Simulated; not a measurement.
# Ca on Au(111): change of the work function, part 2 of 3

Aim: the work function of Au(111) at several coverages of Ca (fcc site), and the dipole that each adsorbate carries.

Plane-wave DFT, PBE, built-in PAW.

So far, work function, upper face (eV): step 2 (the clean slab) 5.16.

## 3. The covered slab, k-mesh 4×4×1, coverage 0.111 ML

System of this step: Ca/Au(111). The cell holds 37 atoms: 36 Au and 1 Ca. Cell: a = 8.655 Å, b = 8.655 Å, c = 28.040 Å, α = 90.0°, β = 90.0°, γ = 60.0°. Vacuum lies along c.

The clean slab as it ended is repeated in the plane and the adsorbate is set on one face; the cell's size fixes the coverage, and the k-mesh shrinks with it to keep the sampling density about even. Adsorbate and upper layers relax, since the dipole depends on the height.

Contents of input.yaml:

```yaml
crystal:
  lattice:
    - [8.6549870016, 0.0, 0.0]
    - [4.3274935008, 7.4954386128, 0.0]
    - [0.0, 0.0, 28.0403297479]
  atoms:
    - { symbol: Au, position: [0.0, 0.0, 0.3209662683] }
    - { symbol: Au, position: [0.1111111111, 0.1111111111, 0.4049734508] }
    - { symbol: Au, position: [0.2222222222, 0.2222222222, 0.4918841824] }
    - { symbol: Au, position: [0.0, 0.0, 0.58102346] }
    - { symbol: Au, position: [0.0, 0.3333333333, 0.3209662683] }
    - { symbol: Au, position: [0.1111111111, 0.4444444444, 0.4049734508] }
    - { symbol: Au, position: [0.2222222222, 0.5555555556, 0.4918841824] }
    - { symbol: Au, position: [0.0, 0.3333333333, 0.58102346] }
    - { symbol: Au, position: [0.0, 0.6666666667, 0.3209662683] }
    - { symbol: Au, position: [0.1111111111, 0.7777777778, 0.4049734508] }
    - { symbol: Au, position: [0.2222222222, 0.8888888889, 0.4918841824] }
    - { symbol: Au, position: [0.0, 0.6666666667, 0.58102346] }
    - { symbol: Au, position: [0.3333333333, 0.0, 0.3209662683] }
    - { symbol: Au, position: [0.4444444444, 0.1111111111, 0.4049734508] }
    - { symbol: Au, position: [0.5555555556, 0.2222222222, 0.4918841824] }
    - { symbol: Au, position: [0.3333333333, 0.0, 0.58102346] }
    - { symbol: Au, position: [0.3333333333, 0.3333333333, 0.3209662683] }
    - { symbol: Au, position: [0.4444444444, 0.4444444444, 0.4049734508] }
    - { symbol: Au, position: [0.5555555556, 0.5555555556, 0.4918841824] }
    - { symbol: Au, position: [0.3333333333, 0.3333333333, 0.58102346] }
    - { symbol: Au, position: [0.3333333333, 0.6666666667, 0.3209662683] }
    - { symbol: Au, position: [0.4444444444, 0.7777777778, 0.4049734508] }
    - { symbol: Au, position: [0.5555555556, 0.8888888889, 0.4918841824] }
    - { symbol: Au, position: [0.3333333333, 0.6666666667, 0.58102346] }
    - { symbol: Au, position: [0.6666666667, 0.0, 0.3209662683] }
    - { symbol: Au, position: [0.7777777778, 0.1111111111, 0.4049734508] }
    - { symbol: Au, position: [0.8888888889, 0.2222222222, 0.4918841824] }
    - { symbol: Au, position: [0.6666666667, 0.0, 0.58102346] }
    - { symbol: Au, position: [0.6666666667, 0.3333333333, 0.3209662683] }
    - { symbol: Au, position: [0.7777777778, 0.4444444444, 0.4049734508] }
    - { symbol: Au, position: [0.8888888889, 0.5555555556, 0.4918841824] }
    - { symbol: Au, position: [0.6666666667, 0.3333333333, 0.58102346] }
    - { symbol: Au, position: [0.6666666667, 0.6666666667, 0.3209662683] }
    - { symbol: Au, position: [0.7777777778, 0.7777777778, 0.4049734508] }
    - { symbol: Au, position: [0.8888888889, 0.8888888889, 0.4918841824] }
    - { symbol: Au, position: [0.6666666667, 0.6666666667, 0.58102346] }
    - { symbol: Ca, position: [0.1111111111, 0.1111111111, 0.6790337317] }
kpoints:
  mp_grid: { grid: [4, 4, 1] }
hamiltonian:
  xc: pbe
scf:
  occupations: { method: fermi_dirac, width: 0.1 }
  convergence: { dr2_threshold: 1.0e-08 }
efield:
  axis: 3
  dipole_correction: true
  ramp_position: 0.97
  ramp_width: 0.06
relax:
  f_tol: 0.02
  max_steps: 60
  constraints:
    - { sites: [0, 1, 4, 5, 8, 9, 12, 13, 16, 17, 20, 21, 24, 25, 28, 29, 32, 33] }
output:
  write_potential: true
  write_density: true
  volumetric_format: npy
```

Run with:

```bash
$ dft run input.yaml --threads 4 --pin off --max-ram 16384MiB --backend cpu --events-out ev --progress --plain --runs-dir out
```

Numbers of over 12 decimals in the logs are rounded to 6 here.

The log of the run:

```text
[...]
Crystal: 37 atoms, lattice volume = 1819.058 Å³
Basis set: ecut = 420 eV, 35523 PW (Γ), exchange–correlation on 120×120×384 points (8 copies of the dense FFT grid, shifted against one another)
Bands: 417, of which v1, the nominal top of the filled ones, is band 347 counted from 1 (346 counted from 0)
Symmetry: 6 space group operations
[...]
k-points: 4 of 16 (time reversal used)
[...]
SCF iter   1: F=—  HF=-475187.648304 eV  |F-HF|=—  |Δ(HF+E_count)|=         —  Δρ=2.78e-3  dr2=2.56e0  ethr=1.77e-3  p=0.732 e·Å  D=7.28e-2 V/Å  ΔV_dip=-2.04 eV  dr2_dipole=7.25e-2  V_vac-E_F(+/−)=2.59/4.63 eV  ⟨swp⟩=7.5  Hψ=6891  notcnv=0  defer=129
[...]
SCF iter  11: F=-475187.581917 eV  HF=-475187.581917 eV  |F-HF|=1.06e-8  |Δ(HF+E_count)|=   8.28e-8  Δρ=4.07e-7  dr2=5.88e-9  ethr=1.44e-12  p=0.878 e·Å  D=8.74e-2 V/Å  ΔV_dip=-2.45 eV  dr2_dipole=2.74e-10  V_vac-E_F(+/−)=2.69/5.14 eV  ⟨swp⟩=10.2  Hψ=11392  notcnv=0
SCF 1 converged in 11 iterations: F = -475187.581917 eV  dr2 = 5.88e-9
[...]
relax step   1: F+E_penalty+E_count = -475187.58191698 eV  Δ(F+E_penalty+E_count) = +0.000e0 eV  max|allowed force component| = 1.626e0 eV/Å  Δτ_max = 0.0000 Å  (11 SCF iters, accepted)
[...]
SCF iter  10: F=-475187.926195 eV  HF=-475187.926195 eV  |F-HF|=4.54e-9  |Δ(HF+E_count)|=   1.23e-8  Δρ=2.74e-7  dr2=3.49e-9  ethr=1.44e-12  p=0.938 e·Å  D=9.33e-2 V/Å  ΔV_dip=-2.62 eV  dr2_dipole=4.70e-10  V_vac-E_F(+/−)=2.53/5.15 eV  ⟨swp⟩=9.2  Hψ=10553  notcnv=0
SCF 2 converged in 10 iterations: F = -475187.926195 eV  dr2 = 3.49e-9
relax step   2: F+E_penalty+E_count = -475187.92619456 eV  Δ(F+E_penalty+E_count) = -3.443e-1 eV  max|allowed force component| = 1.310e0 eV/Å  Δτ_max = 0.1948 Å  (10 SCF iters, accepted)
SCF iter   1: F=—  HF=-475188.143794 eV  |F-HF|=—  |Δ(HF+E_count)|=         —  Δρ=1.87e-3  dr2=9.74e-2  ethr=1.09e-4  p=0.938 e·Å  D=9.33e-2 V/Å  ΔV_dip=-2.62 eV  dr2_dipole=2.06e-3  V_vac-E_F(+/−)=2.54/5.15 eV  ⟨swp⟩=10.2  Hψ=7383  notcnv=0  defer=12
[...]
SCF iter  10: F=-475188.126142 eV  HF=-475188.126142 eV  |F-HF|=2.63e-8  |Δ(HF+E_count)|=   8.68e-8  Δρ=2.80e-7  dr2=3.59e-9  ethr=1.44e-12  p=0.974 e·Å  D=9.69e-2 V/Å  ΔV_dip=-2.72 eV  dr2_dipole=3.63e-10  V_vac-E_F(+/−)=2.43/5.14 eV  ⟨swp⟩=9.5  Hψ=10846  notcnv=0
SCF 3 converged in 10 iterations: F = -475188.126142 eV  dr2 = 3.59e-9
relax step   3: F+E_penalty+E_count = -475188.12614227 eV  Δ(F+E_penalty+E_count) = -1.999e-1 eV  max|allowed force component| = 3.570e-1 eV/Å  Δτ_max = 0.1949 Å  (10 SCF iters, accepted)
[...]
relax step   4: F+E_penalty+E_count = -475188.16654213 eV  Δ(F+E_penalty+E_count) = -4.040e-2 eV  max|allowed force component| = 2.631e-1 eV/Å  Δτ_max = 0.1839 Å  (10 SCF iters, accepted)
[...]
relax step   5: F+E_penalty+E_count = -475188.17644689 eV  Δ(F+E_penalty+E_count) = -9.905e-3 eV  max|allowed force component| = 3.514e-2 eV/Å  Δτ_max = 0.0330 Å  (9 SCF iters, accepted)
SCF iter   1: F=—  HF=-475188.174471 eV  |F-HF|=—  |Δ(HF+E_count)|=         —  Δρ=2.31e-4  dr2=9.07e-4  ethr=2.23e-6  p=0.945 e·Å  D=9.40e-2 V/Å  ΔV_dip=-2.64 eV  dr2_dipole=1.67e-5  V_vac-E_F(+/−)=2.51/5.14 eV  ⟨swp⟩=5.0  Hψ=3950  notcnv=0  defer=165
[...]
SCF iter   7: F=-475188.176855 eV  HF=-475188.176855 eV  |F-HF|=2.21e-8  |Δ(HF+E_count)|=   2.06e-8  Δρ=3.49e-7  dr2=7.11e-9  ethr=1.44e-12  p=0.943 e·Å  D=9.38e-2 V/Å  ΔV_dip=-2.63 eV  dr2_dipole=1.01e-10  V_vac-E_F(+/−)=2.51/5.14 eV  ⟨swp⟩=10.0  Hψ=11026  notcnv=0
SCF 6 converged in 7 iterations: F = -475188.176855 eV  dr2 = 7.11e-9
[...]
relax step   6: F+E_penalty+E_count = -475188.17685486 eV  Δ(F+E_penalty+E_count) = -4.080e-4 eV  max|allowed force component| = 1.129e-2 eV/Å  Δτ_max = 0.0116 Å  (7 SCF iters, accepted)
NSCF: frozen V_eff on 4 k-points
[...]
SCF converged after 7 iterations
Free energy (F): -475188.176855 eV
[...]
Internal energy: -475187.525384 eV  (E = F + TS)
E sigma→0 (E₀):  -475187.851119 eV
Entropy (-TS):   -0.651471 eV (-17.607 meV/atom)
Fermi energy:    4.599005 eV
Dipole field:    D = 0.093830 V/Å  (p = 0.943247 e·Å, saw-weighted, corrected)
Work function:   Φ+ = 2.5105 eV   Φ− = 5.1415 eV
[...]
--- Forces (eV/Å), atoms counted from 1 ---
  atom   1  Au     0.00667175     0.00385194    -0.51919832
  atom   2  Au     0.00000000     0.00000000     0.43199982
  atom   3  Au    -0.00000485    -0.00000280     0.00075645
  atom   4  Au    -0.00977468    -0.00564342    -0.00150305
  atom   5  Au     0.00000000    -0.00770387    -0.51919832
  atom   6  Au     0.04055602     0.00784038     0.50771773
  atom   7  Au    -0.00034351     0.00019832    -0.00128699
  atom   8  Au     0.00000000     0.01128683    -0.00150305
  atom   9  Au    -0.01151918     0.00665060    -0.49061103
  atom  10  Au     0.01348804    -0.03904274     0.50771773
  atom  11  Au    -0.00000000     0.00000560     0.00075645
  atom  12  Au     0.00084298    -0.00048670    -0.00092823
  atom  13  Au    -0.00667175     0.00385194    -0.51919832
  atom  14  Au     0.02706798     0.03120236     0.50771773
  atom  15  Au     0.00000000    -0.00039665    -0.00128699
  atom  16  Au     0.00977468    -0.00564342    -0.00150305
  atom  17  Au    -0.00063665    -0.00036757    -0.48735078
  atom  18  Au     0.00000000     0.00000000     0.59062759
  atom  19  Au     0.00034351     0.00019832    -0.00128699
  atom  20  Au     0.00174581     0.00100795    -0.00014872
  atom  21  Au     0.00000000     0.00073514    -0.48735078
  atom  22  Au    -0.01348804    -0.03904274     0.50771773
  atom  23  Au    -0.00023664     0.00013662     0.00030191
  atom  24  Au    -0.00000000    -0.00201589    -0.00014872
  atom  25  Au    -0.00000000    -0.01330120    -0.49061103
  atom  26  Au    -0.02706798     0.03120236     0.50771773
  atom  27  Au     0.00000485    -0.00000280     0.00075645
  atom  28  Au     0.00000000     0.00097339    -0.00092823
  atom  29  Au     0.00063665    -0.00036757    -0.48735078
  atom  30  Au    -0.04055602     0.00784038     0.50771773
  atom  31  Au    -0.00000000    -0.00027324     0.00030191
  atom  32  Au    -0.00174581     0.00100795    -0.00014872
  atom  33  Au     0.01151918     0.00665060    -0.49061103
  atom  34  Au     0.00000000     0.00000000     0.42464052
  atom  35  Au     0.00023664     0.00013662     0.00030191
  atom  36  Au    -0.00084298    -0.00048670    -0.00092823
  atom  37  Ca     0.00000000    -0.00000000     0.00635806
  max |Σ_I F_I| component: 2.61e-5 eV/Å
--- Band table (eV) ---
  k-point 0: bands = [... 343 lower, 2.8790, 3.5375, 3.5375, 3.6377, 3.7113, 3.7113, 3.7246, 4.3106, ... 66 higher]
  k-point 1: bands = [... 343 lower, 3.4592, 3.4710, 3.5054, 3.6891, 4.5118, 4.5191, 4.7499, 4.8517, ... 66 higher]
  k-point 2: bands = [... 343 lower, 4.5941, 4.5955, 4.6073, 4.6131, 5.0581, 5.0702, 5.0787, 5.0954, ... 66 higher]
  k-point 3: bands = [... 343 lower, 4.5269, 4.5618, 4.5827, 4.6089, 4.6146, 4.6643, 5.0639, 5.1040, ... 66 higher]
--- Relaxed structure (6 steps of the walk, 6 accepted, 0 SCFs on fresh bases) ---
  F+E_penalty+E_count = -475188.17685486 eV   max|allowed force component| = 1.129e-2 eV/Å
  atoms:
    - { symbol: Au, position: [1.1111113280699722e-11, 1.111111328069972e-11, 0.320966] }
    - { symbol: Au, position: [0.111111, 0.111111, 0.404973] }
    - { symbol: Au, position: [0.222539, 0.222539, 0.491913] }
    - { symbol: Au, position: [-0.00401767, -0.00401767, 0.580847] }
    - { symbol: Au, position: [1.1111112030448567e-11, 0.333333, 0.320966] }
    - { symbol: Au, position: [0.111111, 0.444444, 0.404973] }
    - { symbol: Au, position: [0.223026, 0.555154, 0.493503] }
    - { symbol: Au, position: [-0.00401767, 0.341369, 0.580847] }
    - { symbol: Au, position: [-2.2222168549745902e-11, 0.666667, 0.320966] }
    - { symbol: Au, position: [0.111111, 0.777778, 0.404973] }
    - { symbol: Au, position: [0.222539, 0.888256, 0.491913] }
    - { symbol: Au, position: [0.00038241, 0.666475, 0.584142] }
    - { symbol: Au, position: [0.333333, 1.111111328069972e-11, 0.320966] }
    - { symbol: Au, position: [0.444444, 0.111111, 0.404973] }
    - { symbol: Au, position: [0.555154, 0.223026, 0.493503] }
    - { symbol: Au, position: [0.341369, -0.00401767, 0.580847] }
    - { symbol: Au, position: [0.333333, 0.333333, 0.320966] }
    - { symbol: Au, position: [0.444444, 0.444444, 0.404973] }
    - { symbol: Au, position: [0.555154, 0.555154, 0.493503] }
    - { symbol: Au, position: [0.333213, 0.333213, 0.585850] }
    - { symbol: Au, position: [0.333333, 0.666667, 0.320966] }
    - { symbol: Au, position: [0.444444, 0.777778, 0.404973] }
    - { symbol: Au, position: [0.556609, 0.888362, 0.491684] }
    - { symbol: Au, position: [0.333213, 0.666908, 0.585850] }
    - { symbol: Au, position: [0.666667, -2.2222204306928896e-11, 0.320966] }
    - { symbol: Au, position: [0.777778, 0.111111, 0.404973] }
    - { symbol: Au, position: [0.888256, 0.222539, 0.491913] }
    - { symbol: Au, position: [0.666475, 0.00038241, 0.584142] }
    - { symbol: Au, position: [0.666667, 0.333333, 0.320966] }
    - { symbol: Au, position: [0.777778, 0.444444, 0.404973] }
    - { symbol: Au, position: [0.888362, 0.556609, 0.491684] }
    - { symbol: Au, position: [0.666908, 0.333213, 0.585850] }
    - { symbol: Au, position: [0.666667, 0.666667, 0.320966] }
    - { symbol: Au, position: [0.777778, 0.777778, 0.404973] }
    - { symbol: Au, position: [0.888362, 0.888362, 0.491684] }
    - { symbol: Au, position: [0.666475, 0.666475, 0.584142] }
    - { symbol: Ca, position: [0.111111, 0.111111, 0.659632] }
```

It took 15 min on 4 threads of Arm Neoverse V2, shared host; peak memory 12 GiB; 43 min of CPU time.

The steps of the relaxation:

| step | energy less that of the first step (eV) | largest force component (eV/Å) |
| --- | --- | --- |
| 1 | 0.0000 | 1.6256 |
| 2 | -0.3443 | 1.3096 |
| 3 | -0.5442 | 0.3570 |
| 4 | -0.5846 | 0.2631 |
| 5 | -0.5945 | 0.0351 |
| 6 | -0.5949 | 0.0113 |

The run keeps the 6 symmetry operations that it works with, so distortions that break them were not tested.

The atoms that moved most (Å):

| atom | dx | dy | dz | length |
| --- | --- | --- | --- | --- |
| Ca37 | 0.000 | 0.000 | -0.544 | 0.544 |
| Au24 | 0.000 | 0.002 | 0.135 | 0.135 |
| Au20 | -0.002 | -0.001 | 0.135 | 0.135 |
| Au32 | 0.002 | -0.001 | 0.135 | 0.135 |
| Au36 | -0.002 | -0.001 | 0.087 | 0.088 |
| Au12 | 0.002 | -0.001 | 0.087 | 0.088 |
| Au28 | 0.000 | 0.003 | 0.087 | 0.088 |
| Au8 | 0.000 | 0.060 | -0.005 | 0.060 |

Final coordinates:

```xyz
37
Lattice="8.6550 0.0000 0.0000 4.3275 7.4954 0.0000 0.0000 0.0000 28.0403" Properties=species:S:1:pos:R:3
Au    0.0000    0.0000    9.0000
Au    1.4425    0.8328   11.3556
Au    2.8891    1.6680   13.7934
Au   -0.0522   -0.0301   16.2871
Au    1.4425    2.4985    9.0000
Au    2.8850    3.3313   11.3556
Au    4.3327    4.1611   13.8380
Au    1.4425    2.5587   16.2871
Au    2.8850    4.9970    9.0000
Au    4.3275    5.8298   11.3556
Au    5.7700    6.6579   13.7934
Au    2.8875    4.9955   16.3795
Au    2.8850    0.0000    9.0000
Au    4.3275    0.8328   11.3556
Au    5.7700    1.6717   13.8380
Au    2.9372   -0.0301   16.2871
Au    4.3275    2.4985    9.0000
Au    5.7700    3.3313   11.3556
Au    7.2073    4.1611   13.8380
Au    4.3259    2.4976   16.4274
Au    5.7700    4.9970    9.0000
Au    7.2125    5.8298   11.3556
Au    8.6618    6.6587   13.7870
Au    5.7700    4.9988   16.4274
Au    5.7700    0.0000    9.0000
Au    7.2125    0.8328   11.3556
Au    8.6509    1.6680   13.7934
Au    5.7700    0.0029   16.3795
Au    7.2125    2.4985    9.0000
Au    8.6550    3.3313   11.3556
Au   10.0975    4.1720   13.7870
Au    7.2141    2.4976   16.4274
Au    8.6550    4.9970    9.0000
Au   10.0975    5.8298   11.3556
Au   11.5331    6.6587   13.7870
Au    8.6525    4.9955   16.3795
Ca    1.4425    0.8328   18.4963
```

Numbers from this step:

```
energy at zero smearing        : -475187.8511 eV
work function, upper face      : 2.510 eV
work function, lower face      : 5.142 eV
dipole along the normal        : 0.9432 e·Å
step between the vacuum levels : -2.631 eV
```

Running mean over 2.356 Å of the planar mean; the ramp of the sawtooth is left out. The electron's electrostatic potential energy less the Fermi level by z:

z (Å), electron's electrostatic potential energy less the Fermi level (eV) and a bar from the least value:
```
        4       5.14 ##############################
        5       5.14 ##############################
        6       5.08 ##############################
        7       4.09 ############################
        8      -3.41 ###########
        9      -8.24 #
       10      -8.61 
       11      -8.69 
       12      -8.17 #
       13      -7.96 ##
       14      -8.38 #
       15      -6.80 ####
       16      -8.03 #
       17      -6.85 ####
       18       0.02 ###################
       19       1.85 #######################
       20       2.24 ########################
       21       2.47 ########################
       22       2.50 ########################
       23       2.51 ########################
       24       2.51 ########################
```

The relaxation took 6 steps and lowered the energy by 0.59 eV; the largest force on the free atoms ends at 0.011 eV/Å.

The covered face has 2.51 eV, -2.65 eV against the clean one; the bare back face has moved by +0.05 eV, a measure of how thin the slab is.

[end of part 2 of 3]

[Logs are printed without paths, hosts, clocks, repeated set-up lines and the standing remarks that a program may print on its own settings, such as how far it seeks lower states.]

[Hosts, paths, dates, database ids (printed as entryN), source tags and the programs' standing remarks are cut or masked in the printed files.]

[Maps of the electrostatic potential energy from the program leave out the sawtooth potential of an applied field or a dipole correction, so their vacuum need not be flat; planar profiles and work functions include it.]
